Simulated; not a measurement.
**Core levels in a random alloy: Al22Cd5 (Cd on 19 % of the Al sites, one arrangement)**

The cell holds 27 atoms: 5 Cd and 22 Al. Its edges and angles: a = 8.778 Å, b = 8.772 Å, c = 8.813 Å, α = 59.9°, β = 60.2°, γ = 60.8°. It derives from Al and Cd. How the cell was made: random alloy; site: Al; solute: Cd; fraction 0.1852; sites picked by the rule 'random', which a small cell need not show; lattice typed at the start.; then relaxed.

- method: DFT, PBE, plane-wave PAW, default files, scalar-relativistic
- program: unnamed code
- settings of one run: cutoff 420 eV, 4×4×4 k-mesh, Fermi-Dirac occupations, smearing width 0.08 eV, photon energies (21.2, 40.8, 1486.7, 2150, 5414.7) eV, gaussian fwhm 0.1 eV, lorentzian fwhm at zero 0.2 eV, lorentzian slope 0.03 eV per eV, sample temperature 20 K, light linear, analyser angle 30 deg from the beam (unpolarised) or the polarisation (linear), emission gaussian fwhm 0.2 eV, DOS method Gaussian, spectral half width 0.15 eV, supercell matrix ([3, 0, 0], [0, 3, 0], [0, 0, 3]), paw, PAW set soft 2
- cost: 3 runs, 15 min in all on 4 threads of Arm Neoverse V1, shared host (the runs of this entry)
- notes: Spin–orbit coupling is left out, which matters for the heavy atoms here.
- spread of the Cd level over the listed sites: 0.05 eV
- spread of the Al level over the listed sites: 0.13 eV
- strongest listed peak within 13 eV of the zero, at 1486.7 eV: 9.2 eV binding, mostly Cd 4d
- strongest listed peak within 13 eV of the zero, at 21.2 eV: 9.2 eV binding, mostly Cd 4d
- Cd 4d centre of the filled part: -9.07 eV (9.9 states an atom)

Over the listed sites the core levels spread as follows: Cd 0.05 eV and Al 0.13 eV. At 21.2 eV the valence spectrum has its highest listed peak within 10.8 eV at 9.2 eV (Cd 4d).

[Hosts, paths, dates, database ids (printed as entryN), source tags and the programs' standing remarks are cut or masked in the printed files.]

[Maps of the electrostatic potential energy from the program leave out the sawtooth potential of an applied field or a dipole correction, so their vacuum need not be flat; work functions include it.]
